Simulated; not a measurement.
Computed results, one entry a study.

```json
{"subject": "Tc of Al-Au-Au-Al stack of (111) layers from its phonons", "lattice_ang": [[2.8141, 0.0, -0.0], [-1.4071, 2.4371, 0.0], [-0.0, 0.0, 37.9335]], "atoms": [["Al", 1.0, 0.0, 0.1473], ["Au", 0.3333, 0.6667, 0.205], ["Au", 0.6667, 0.3333, 0.2713], ["Al", 0.0, 1.0, 0.329]], "method": "DFT LDA, scalar-relativistic, plane waves, PAW; PAW set soft_1", "program": "unnamed code", "settings_of_one_run": "cutoff 420 eV, 9×9×1 k-mesh, Methfessel-Paxton occupations, smearing width 0.2 eV, 24×24×1 scattering mesh, 3×3×1 q-mesh, PAW set soft 1", "cost": "10 runs, 27 min in all on 4 threads of Arm Neoverse V1, shared host (the runs of this entry)", "notes": "Values taken over the cell’s volume include its vacuum. The program’s warnings: symmetry narrowed by fft grid. The resistivity is not converged: the component that moves most changes by 20 % between the two finest meshes at 300 K. No spin–orbit coupling, which matters for Au. The structure is a hand-built model. By the run’s own test λ is not converged in the fine mesh: it moves by 16 % between the two finest, and by up to 28 % in the other runs. The run’s transport test calls it not converged in the mesh; ρ(300 K) moves by 20 % in the component that moves most. In 2 of the runs shown, the last among them, the self-energy step met imaginary modes and the program fell back to plain Fourier phonons, a sign of a lattice near an instability that the q mesh may not hold. These meshes are coarse. μ* is a typed number, phonons are harmonic, and spin fluctuations are left out; at μ* = 0.13 McMillan’s formula turns 1 % in λ into about 3.3 % in Tc.", "results": {"meshes": "q 3×3×1, k 9×9×1, scattering 24×24×1", "coupling_constant_lambda": "0.648", "log_mean_phonon_energy_omega_log": "9.60 meV", "allen_dynes_tc_at_mu_star_0p1": "3.31 K", "allen_dynes_tc_at_mu_star_0p13": "2.43 K", "anisotropic_eliashberg_tc_at_mu_star_0p1": "2.89 K", "anisotropic_eliashberg_tc_at_mu_star_0p13": "2 K"}}
```

[Logs are printed without paths, hosts, clocks, repeated set-up lines and the standing remarks that a program may print on its own settings, such as how far it seeks lower states.]

[Hosts, paths, dates, database ids (printed as entryN), source tags and the programs' standing remarks are cut or masked in the printed files.]
